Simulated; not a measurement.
# Phonons of GaN (F-43m) against volume, part 2 of 3

Aim: how do the optical modes of GaN (F-43m) move with volume?

DFT PBE, scalar-relativistic, plane waves, PAW; PAW set soft_1.

So far. Step 3 (Tight relaxation): The forces vanish by symmetry and the pressure is 0.006 GPa, within the tolerances set. The cell now holds 11.77 Å³/atom.

## 4. Zone-centre response at rest

The modes at rest are the reference of the series, and the response to a field gives the dielectric tensor and the Born charges.

Contents of input.yaml:

```yaml
crystal:
  lattice:
    - [0.0, 2.2744141129, 2.2744141129]
    - [2.2744141129, 0.0, 2.2744141129]
    - [2.2744141129, 2.2744141129, 0.0]
  atoms:
    - { symbol: "N", position: [0.25, 0.25, 0.25] }
    - { symbol: Ga, position: [0.0, 0.0, 0.0] }
kpoints:
  mp_grid: { grid: [16, 16, 16] }
hamiltonian:
  xc: pbe
  pseudopotentials: { kind: paw, paw: { folder: soft_1 } }
scf:
  occupations: { method: fixed }
output:
  eigenvalues: true
phonons:
  method: dfpt
  dielectric: true
  rigid_motions: translations
  raman: true
```

Launch:

```console
$ dft run input.yaml --threads 4 --pin off --max-ram 10240MiB --backend cpu --events-out ev --progress --plain --runs-dir out
```

Numbers of over 12 decimals in the logs are rounded to 6 here.

Log:

```text
[...]
Crystal: 2 atoms, lattice volume = 23.531 Å³
Basis set: ecut = 420 eV, 459 PW (Γ), exchange–correlation on 48×48×48 points (8 copies of the dense FFT grid, shifted against one another)
Bands: 13, of which v1, the nominal top of the filled ones, is band 9 counted from 1 (8 counted from 0)
Symmetry: 24 space group operations
k-points: 621 of 4096 (irreducible under 4 space group operations, time reversal used)
[...]
SCF iter   1: F=—  HF=-4168.554886 eV  |F-HF|=—  |Δ(HF+E_count)|=         —  Δρ=1.08e-1  dr2=2.40e0  ethr=3.10e-3  ⟨swp⟩=4.0  Hψ=35694  notcnv=0  defer=1067
[...]
SCF iter   9: F=-4167.913027 eV  HF=-4167.913027 eV  |F-HF|=3.64e-12  |Δ(HF+E_count)|=  2.18e-11  Δρ=5.84e-8  dr2=7.05e-13  ethr=1.00e-12  ⟨swp⟩=5.8  Hψ=39878  notcnv=0
SCF 1 converged in 9 iterations: F = -4167.913027 eV  dr2 = 7.05e-13
[...]
DFPT response loops at Γ: preconditioner auto → none (the input reference at scf.mixing.eps_inf says where Resta's filter doesn't serve); β = 0.50; Broyden in place of MSR1
── the response to a field inside a basis, on 16×16×16 k-points: an SCF that follows is theirs, and a resumed run solves both again ──
Bands: 10, of which v1, the nominal top of the filled ones, is band 9 counted from 1 (8 counted from 0)
k-points: 408
[...]
Eigensolver: Dense (408 Hₖ)
SCF iter   1: F=—  HF=-4167.914084 eV  |F-HF|=—  |Δ(HF+E_count)|=         —  Δρ=4.19e-4  dr2=1.15e-5  ethr=1.00e-1
[...]
SCF iter   6: F=-4167.914088 eV  HF=-4167.914088 eV  |F-HF|=1.09e-11  |Δ(HF+E_count)|=   1.22e-9  Δρ=4.31e-7  dr2=1.42e-11  ethr=2.16e-11
SCF 1 converged in 6 iterations: F = -4167.914088 eV  dr2 = 1.42e-11
[...]
SCF converged after 9 iterations
Free energy (F): -4167.913027 eV
[...]
Internal energy: -4167.913027 eV  (E = F + TS)
E sigma→0 (E₀):  -4167.913027 eV
Fermi energy:    9.223664 eV
[...]
--- Band table (eV; the first three rows and the last of 621) ---
  k-point 0: bands = [... 5 lower, -3.9484, 9.2237, 9.2237, 9.2237, 10.7650, 19.3677, 19.3677, 19.3677]
  k-point 1: bands = [... 5 lower, -3.9490, 8.6884, 9.1823, 9.1823, 11.2101, 19.1483, 19.4340, 19.4340]
  k-point 2: bands = [... 5 lower, -3.9498, 7.6900, 9.0676, 9.0676, 11.9376, 18.6594, 19.5969, 19.5969]
  k-point 620: bands = [... 5 lower, -1.9924, 3.6336, 5.6539, 5.7229, 15.3887, 17.3337, 19.2756, 20.2192]
--- Phonons (Γ-DFPT): 2 representative perturbations + reference, on 621 of 4096 k-points (Σ response iterations 6) ---
  k mesh reduced under 4 symmetry operations, with k and −k counted as one. Each operation leaves every solved perturbation unchanged. A smaller set is not considered because the run solves the response to a homogeneous field
  ASR residual: 2.573e-5 → 0.000e0 eV/Å²; symmetrization residual: 7.180e-7 eV/Å²
  ASR residual per site (eV/Å²): 1.04e-5 2.57e-5
  Γ frequencies (cm⁻¹): 0.00 0.00 0.00 515.99 515.99 515.99
  ε∞ (high-frequency dielectric tensor):
        6.144395    -0.000000    -0.000000
       -0.000000     6.144395     0.000000
       -0.000000     0.000000     6.144395
  ε⁰ (static dielectric tensor: ions relaxed, cell fixed):
       11.000713    -0.000000    -0.000000
       -0.000000    11.000713    -0.000000
       -0.000000    -0.000000    11.000713
  ε⁰ − ε∞ (ionic part):
        4.856318    -0.000000    -0.000000
       -0.000000     4.856318    -0.000000
       -0.000000    -0.000000     4.856318
  softest optical mode at Γ: 515.99 cm⁻¹; the repairs (sum rule, projections) moved no ω² at Γ by more than (0.53 cm⁻¹)²
  Born effective charges Z* (e; rows j = field, columns β = displacement):
    site 0:
        -2.68551    0.00000    0.00000
         0.00000   -2.68551   -0.00000
         0.00000   -0.00000   -2.68551
    site 1:
         2.68551   -0.00000   -0.00000
        -0.00000    2.68551    0.00000
        -0.00000    0.00000    2.68551
  Z* charge neutrality: 5.077e-4 e pre-enforcement
  solved inside a basis spanned on kpoints, on 16×16×16 k-points transformed towards the longest dipole: ε∞ is read to err by 1.7e-2, Z* by 1.4e-2 e (field_mesh: kpoints solves on kpoints); Z* is corrected for what the basis lacks
  Raman tensors (in the event stream and the table raman_tensors.tsv): an entry may err by 5.0e-3 Å², one of the second-order susceptibility by 2.3e-2 pm/V (basis, points and sum rule); their sum over the sites missed zero by 3.043e-5 Å² ahead of its enforcement
  optical modes at Γ without the LO–TO term, one row a degenerate level:
      ω (cm⁻¹)  modes    IR ((D/Å)²/amu)  static Raman (Å⁴/amu)  depolarisation
        515.99      3            42.7953                54.3513           0.750
  optical modes at Γ + LO–TO along q̂ = [1.0000, 0.0000, 0.0000]:
      ω (cm⁻¹)  modes    IR ((D/Å)²/amu)  static Raman (Å⁴/amu)  depolarisation
        515.99      2            28.5302                36.2342           0.750
        690.42      1            14.2651                45.6009           0.750
  optical modes at Γ + LO–TO along q̂ = [0.0000, 1.0000, 0.0000]:
      ω (cm⁻¹)  modes    IR ((D/Å)²/amu)  static Raman (Å⁴/amu)  depolarisation
        515.99      2            28.5302                36.2342           0.750
        690.42      1            14.2651                45.6009           0.750
  optical modes at Γ + LO–TO along q̂ = [0.0000, 0.0000, 1.0000]:
      ω (cm⁻¹)  modes    IR ((D/Å)²/amu)  static Raman (Å⁴/amu)  depolarisation
        515.99      2            28.5302                36.2342           0.750
        690.42      1            14.2651                45.6009           0.750
```

Wall time 3.2 min (4 threads of Arm Neoverse V1, shared host); peak memory 2.1 GiB; 12 min of CPU time.

Numbers from this step:

```yaml
sum_rule_residual_before_enforcement: 2.57e-5 eV/Å²
miss_of_the_charge_sum_rule: 5.08e-4 e
estimated_error_of_the_dielectric_tensor: 0.01654
estimated_error_of_the_born_charges: 0.01381 e
point_group: -43m
highest_optical_mode_at_the_zone_centre_no_lo_to_term: 516.0 cm⁻¹
lowest_optical_zone_centre_mode: 516.0 cm⁻¹
mean_high_frequency_dielectric_constant: 6.144
largest_born_charge_third_of_the_trace: -2.685 e
mean_static_dielectric_constant: 11.00
top_of_the_zone_centre_spectrum_with_the_field: 690.4 cm⁻¹
```

Without the LO-TO term. Patterns of degenerate modes are one choice out of their space. Modes at Γ, with each element's share of the kinetic energy:

| mode | frequency (cm⁻¹) | symmetry | N % | Ga % |
| --- | --- | --- | --- | --- |
| 1 | 0.0 | acoustic | 17 | 83 |
| 2 | 0.0 | acoustic | 17 | 83 |
| 3 | 0.0 | acoustic | 17 | 83 |
| 4 | 516.0 | T2 | 83 | 17 |
| 5 | 516.0 | T2 | 83 | 17 |
| 6 | 516.0 | T2 | 83 | 17 |

Displacements in mode 4 (516.0 cm⁻¹), the largest set to 1:
```
N1   0.00  1.00  0.42
Ga2  0.00 -0.20 -0.08
```

Optical modes at the zone centre, without and with the macroscopic field of the longitudinal modes; each column is sorted by frequency, so a row need not hold one and the same mode. Modes with and without the field, by row:

| rank among optical modes | no field (cm⁻¹) | q along (1, 0, 0) (cm⁻¹) |
| --- | --- | --- |
| 1 | 516 | 516 |
| 2 | 516 | 516 |
| 3 | 516 | 690.4 |

Born charge (rows field, columns displacement) (e), principal values of the symmetric part by kind of site:

| atom | atoms with these values | low | middle | high | mean |
| --- | --- | --- | --- | --- | --- |
| N1 | 1 | -2.69 | -2.69 | -2.69 | -2.69 |
| Ga2 | 1 | 2.69 | 2.69 | 2.69 | 2.69 |

In full for N1:

```
-2.69  0.00  0.00
 0.00 -2.69  0.00
 0.00  0.00 -2.69
```

High-frequency dielectric tensor:

```
6.14 0.00 0.00
0.00 6.14 0.00
0.00 0.00 6.14
```

Static dielectric tensor (ions relaxed, fixed cell):

```
11.00  0.00  0.00
 0.00 11.00  0.00
 0.00  0.00 11.00
```

Transverse modes. Lines of the infrared spectrum (strongest = 100):

| position (cm⁻¹) | label | relative intensity |
| --- | --- | --- |
| 516 | T2 | 100 |

Activity x (w_L - w)^4 (n + 1)/w, 532 nm, 300 K; the tensors are static ones, while 532 nm light lies above the computed direct gap, where resonance would change the heights; modes without the macroscopic field alone. Raman lines, with heights relative to the strongest:

| position (cm⁻¹) | label | relative intensity |
| --- | --- | --- |
| 516 | T2 | 100 |

Before it was imposed, the acoustic sum rule was missed by 2.6e-5 eV/Å² and the charge sum rule by 5.1e-4 e. Small misses are needed for a sound result but don't prove that mesh and cutoff are converged. The lowest optical mode is real, 516 cm⁻¹.

## 5. Ground state of a member: 1.06 times the volume at rest

The cell is set to 1.06 times the volume at rest; symmetry leaves nothing else free, so this is a single point.

input.yaml, the sections that differ from step 4:

```yaml
crystal:
  lattice:
    - [0.0, 2.319021793, 2.319021793]
    - [2.319021793, 0.0, 2.319021793]
    - [2.319021793, 2.319021793, 0.0]
  atoms:
    - { symbol: "N", position: [0.25, 0.25, 0.25] }
    - { symbol: Ga, position: [0.0, 0.0, 0.0] }
output:
  forces: true
  stress: true
  eigenvalues: true
# kpoints, hamiltonian, scf: as in step 4
# phonons: removed
```

Log:

```text
[...]
Crystal: 2 atoms, lattice volume = 24.943 Å³
Basis set: ecut = 420 eV, 531 PW (Γ), exchange–correlation on 48×48×48 points (8 copies of the dense FFT grid, shifted against one another)
Bands: 13, of which v1, the nominal top of the filled ones, is band 9 counted from 1 (8 counted from 0)
Symmetry: 24 space group operations
[...]
k-points: 145 of 4096 (time reversal used)
[...]
SCF iter   1: F=—  HF=-4168.441535 eV  |F-HF|=—  |Δ(HF+E_count)|=         —  Δρ=1.01e-1  dr2=2.18e0  ethr=3.10e-3  ⟨swp⟩=4.0  Hψ=8386  notcnv=0  defer=271
[...]
SCF iter   7: F=-4167.872272 eV  HF=-4167.872272 eV  |F-HF|=1.45e-8  |Δ(HF+E_count)|=   6.42e-7  Δρ=1.20e-5  dr2=1.69e-8  ethr=5.56e-10  ⟨swp⟩=5.4  Hψ=10119  notcnv=0
SCF 1 converged in 7 iterations: F = -4167.872272 eV  dr2 = 1.69e-8
[...]
SCF converged after 7 iterations
Free energy (F): -4167.872272 eV
[...]
Internal energy: -4167.872272 eV  (E = F + TS)
E sigma→0 (E₀):  -4167.872272 eV
Fermi energy:    8.390403 eV
[...]
--- Stress (GPa, compression-positive) ---
       -8.778732       0.000000      -0.000000
       -0.000000      -8.778732       0.000000
       -0.000000       0.000000      -8.778732
  P = ⅓ Tr σ = -8.7787 GPa (-87.787 kbar)
--- Band table (eV; the first three rows and the last of 145) ---
  k-point 0: bands = [... 5 lower, -4.8045, 8.3904, 8.3904, 8.3904, 9.5617, 18.1721, 18.1721, 18.1721]
  k-point 1: bands = [... 5 lower, -4.8049, 7.8181, 8.3522, 8.3522, 10.0529, 17.9534, 18.2337, 18.2337]
  k-point 2: bands = [... 5 lower, -4.8055, 6.8379, 8.2460, 8.2460, 10.7860, 17.4696, 18.3862, 18.3862]
  k-point 144: bands = [... 5 lower, -2.8753, 3.0026, 5.0638, 5.1562, 14.4369, 15.9341, 17.9925, 19.1376]
```

Elapsed: 1.4 s, on 4 threads; peak memory 0.35 GiB; 5.1 s of CPU time.

This step gave:

* pressure: -8.779 GPa
* gap on the k-mesh: 1.171 eV
* volume per atom: 12.47 Å³

The forces vanish by symmetry, at a pressure of -8.78 GPa.

## 6. Zone-centre modes of the member: 1.06 times the volume at rest

The zone-centre modes follow for 1.06 times the volume at rest, with the response to a field.

input.yaml, as its differences from that of step 5:

```diff
@@ -16,4 +16,6 @@
 output:
-  forces: true
-  stress: true
   eigenvalues: true
+phonons:
+  method: dfpt
+  dielectric: true
+  rigid_motions: translations
```

Log:

```text
[...]
Crystal: 2 atoms, lattice volume = 24.943 Å³
Basis set: ecut = 420 eV, 531 PW (Γ), exchange–correlation on 48×48×48 points (8 copies of the dense FFT grid, shifted against one another)
Bands: 13, of which v1, the nominal top of the filled ones, is band 9 counted from 1 (8 counted from 0)
Symmetry: 24 space group operations
k-points: 621 of 4096 (irreducible under 4 space group operations, time reversal used)
[...]
SCF iter   1: F=—  HF=-4168.441541 eV  |F-HF|=—  |Δ(HF+E_count)|=         —  Δρ=1.01e-1  dr2=2.18e0  ethr=3.10e-3  ⟨swp⟩=4.0  Hψ=35965  notcnv=0  defer=1181
[...]
SCF iter   9: F=-4167.872272 eV  HF=-4167.872272 eV  |F-HF|=0.00e0  |Δ(HF+E_count)|=  5.46e-12  Δρ=4.93e-8  dr2=4.16e-13  ethr=1.00e-12  ⟨swp⟩=5.4  Hψ=33767  notcnv=0
SCF 1 converged in 9 iterations: F = -4167.872272 eV  dr2 = 4.16e-13
[...]
Bands: 10, of which v1, the nominal top of the filled ones, is band 9 counted from 1 (8 counted from 0)
k-points: 408 of 4096 (irreducible under 6 space group operations, time reversal used)
[...]
Eigensolver: Dense (408 Hₖ)
SCF iter   1: F=—  HF=-4167.872997 eV  |F-HF|=—  |Δ(HF+E_count)|=         —  Δρ=3.77e-4  dr2=1.08e-5  ethr=1.00e-1
[...]
SCF iter   4: F=-4167.872999 eV  HF=-4167.872999 eV  |F-HF|=5.57e-8  |Δ(HF+E_count)|=   1.28e-6  Δρ=2.01e-5  dr2=8.20e-8  ethr=1.11e-8
SCF 1 converged in 4 iterations: F = -4167.872999 eV  dr2 = 8.20e-8
[...]
WARN: field response: ε∞ stands inside a basis, on 16×16×16 points; the force constants stand on the 16×16×16 k-mesh, whose period is 13.20 times the interband length at k = (0.0000, 0.0000, 0.0000), direct gap 1.171 eV, under 14: take them and everything formed from them as unconverged, and compare with a denser kpoints.mp_grid
SCF converged after 9 iterations
Free energy (F): -4167.872272 eV
[...]
Internal energy: -4167.872272 eV  (E = F + TS)
E sigma→0 (E₀):  -4167.872272 eV
Fermi energy:    8.390345 eV
[...]
--- Band table (eV; the first three rows and the last of 621) ---
  k-point 0: bands = [... 5 lower, -4.8044, 8.3903, 8.3903, 8.3903, 9.5617, 18.1721, 18.1721, 18.1721]
  k-point 1: bands = [... 5 lower, -4.8048, 7.8181, 8.3521, 8.3521, 10.0528, 17.9535, 18.2337, 18.2337]
  k-point 2: bands = [... 5 lower, -4.8054, 6.8378, 8.2459, 8.2459, 10.7860, 17.4697, 18.3862, 18.3862]
  k-point 620: bands = [... 5 lower, -2.8754, 3.0026, 5.0638, 5.1561, 14.4369, 15.9340, 17.9925, 19.1377]
[...]
ASR residual: 2.577e-5 → 0.000e0 eV/Å²; symmetrization residual: 5.400e-7 eV/Å²
  ASR residual per site (eV/Å²): 1.15e-5 2.58e-5
  Γ frequencies (cm⁻¹): 0.00 0.00 0.00 472.63 472.63 472.63
  ε∞ (high-frequency dielectric tensor):
        6.640421    -0.000000    -0.000000
       -0.000000     6.640421     0.000000
       -0.000000     0.000000     6.640421
  ε⁰ (static dielectric tensor: ions relaxed, cell fixed):
       12.227938     0.000000    -0.000000
        0.000000    12.227938    -0.000000
       -0.000000    -0.000000    12.227938
  ε⁰ − ε∞ (ionic part):
        5.587517     0.000000    -0.000000
        0.000000     5.587517    -0.000000
       -0.000000    -0.000000     5.587517
[...]
Born effective charges Z* (e; rows j = field, columns β = displacement):
    site 0:
        -2.71653   -0.00000    0.00000
         0.00000   -2.71653   -0.00000
         0.00000   -0.00000   -2.71653
    site 1:
         2.71653    0.00000   -0.00000
        -0.00000    2.71653    0.00000
        -0.00000    0.00000    2.71653
  Z* charge neutrality: 2.898e-5 e pre-enforcement
  solved inside a basis spanned on kpoints, on 16×16×16 k-points, its susceptibility summed on 20×20×20: ε∞ is read to err by 1.9e-2, Z* by 1.3e-2 e (field_mesh: kpoints solves on kpoints); Z* is corrected for what the basis lacks
  optical modes at Γ without the LO–TO term, one row a degenerate level:
      ω (cm⁻¹)  modes    IR ((D/Å)²/amu)
        472.63      3            43.7897
  optical modes at Γ + LO–TO along q̂ = [1.0000, 0.0000, 0.0000]:
      ω (cm⁻¹)  modes    IR ((D/Å)²/amu)
        472.63      2            29.1932
        641.36      1            14.5966
  optical modes at Γ + LO–TO along q̂ = [0.0000, 1.0000, 0.0000]:
      ω (cm⁻¹)  modes    IR ((D/Å)²/amu)
        472.63      2            29.1932
        641.36      1            14.5966
  optical modes at Γ + LO–TO along q̂ = [0.0000, 0.0000, 1.0000]:
      ω (cm⁻¹)  modes    IR ((D/Å)²/amu)
        472.63      2            29.1932
        641.36      1            14.5966
```

Run time: 47 s. Hardware: 4 threads; peak memory 1.1 GiB.

This step gave:

```
sum-rule residual before enforcement                    : 2.58e-5 eV/Å²
miss of the charge sum rule                             : 2.90e-5 e
estimated error of the dielectric tensor                : 0.01947
estimated error of the Born charges                     : 0.01347 e
highest optical mode at the zone centre (no LO-TO term) : 472.6 cm⁻¹
lowest optical zone-centre mode                         : 472.6 cm⁻¹
mean high-frequency dielectric constant                 : 6.640
largest Born charge (third of the trace)                : -2.716 e
mean static dielectric constant                         : 12.23
top of the zone-centre spectrum with the field          : 641.4 cm⁻¹
```

Without the LO-TO term. Patterns of degenerate modes are one choice out of their space. Modes at Γ, with each element's share of the kinetic energy:

| mode | frequency (cm⁻¹) | symmetry | N % | Ga % |
| --- | --- | --- | --- | --- |
| 1 | 0.0 | acoustic | 17 | 83 |
| 2 | 0.0 | acoustic | 17 | 83 |
| 3 | 0.0 | acoustic | 17 | 83 |
| 4 | 472.6 | T2 | 83 | 17 |
| 5 | 472.6 | T2 | 83 | 17 |
| 6 | 472.6 | T2 | 83 | 17 |

Transverse modes. Lines of the infrared spectrum (strongest = 100):

| position (cm⁻¹) | label | relative intensity |
| --- | --- | --- |
| 473 | T2 | 100 |

The optical mode without the LO-TO term lies at 472.6 cm⁻¹.

The log warns of the k mesh: “the force constants stand on the 16×16×16 k-mesh, whose period is 13.20 times the interband length at k = (0.0000, 0.0000, 0.0000), direct gap 1.171 eV, under 14: take them and everything formed from them as unconverged”. So the frequencies of this run count as unconverged too.

## 7. Ground state of a member: 0.9 times the volume at rest

The cell is set to 0.9 times the volume at rest; symmetry leaves nothing else free, so this is a single point.

input.yaml, the sections that differ from step 6:

```yaml
crystal:
  lattice:
    - [0.0, 2.1959226822, 2.1959226822]
    - [2.1959226822, 0.0, 2.1959226822]
    - [2.1959226822, 2.1959226822, 0.0]
  atoms:
    - { symbol: "N", position: [0.25, 0.25, 0.25] }
    - { symbol: Ga, position: [0.0, 0.0, 0.0] }
output:
  forces: true
  stress: true
  eigenvalues: true
# kpoints, hamiltonian, scf: as in step 6
# phonons: removed
```

Log:

```text
[...]
Crystal: 2 atoms, lattice volume = 21.178 Å³
Basis set: ecut = 420 eV, 411 PW (Γ), exchange–correlation on 48×48×48 points (8 copies of the dense FFT grid, shifted against one another)
Bands: 13, of which v1, the nominal top of the filled ones, is band 9 counted from 1 (8 counted from 0)
Symmetry: 24 space group operations
[...]
k-points: 145 of 4096 (time reversal used)
[...]
--- Band table (eV; the first three rows and the last of 145) ---
  k-point 0: bands = [... 5 lower, -2.3147, 10.8679, 10.8679, 10.8679, 13.0833, 21.6802, 21.6802, 21.6802]
  k-point 1: bands = [... 5 lower, -2.3155, 10.3753, 10.8204, 10.8204, 13.4698, 21.4598, 21.7559, 21.7559]
  k-point 2: bands = [... 5 lower, -2.3170, 9.3471, 10.6891, 10.6891, 14.1801, 20.9623, 21.9392, 21.9392]
  k-point 144: bands = [... 5 lower, -0.2593, 4.8675, 6.8260, 6.8306, 17.2403, 20.0584, 21.7506, 22.3007]
[key lines of the parts left out:]
SCF converged after 7 iterations
Free energy (F): -4167.760661 eV
Fermi energy:    10.867868 eV
P = ⅓ Tr σ = 22.8043 GPa (228.043 kbar)
```

Elapsed: 1.3 s, on 4 threads; peak memory 0.34 GiB.

This step gave:

```yaml
pressure: 22.80 GPa
gap_on_the_k_mesh: 2.215 eV
volume_per_atom: 10.59 Å³
```

The forces vanish by symmetry, at a pressure of 22.80 GPa.

[end of part 2 of 3]

[Logs are printed without paths, hosts, clocks, repeated set-up lines and the standing remarks that a program may print on its own settings, such as how far it seeks lower states.]

[Hosts, paths, dates, database ids (printed as entryN), source tags and the programs' standing remarks are cut or masked in the printed files.]
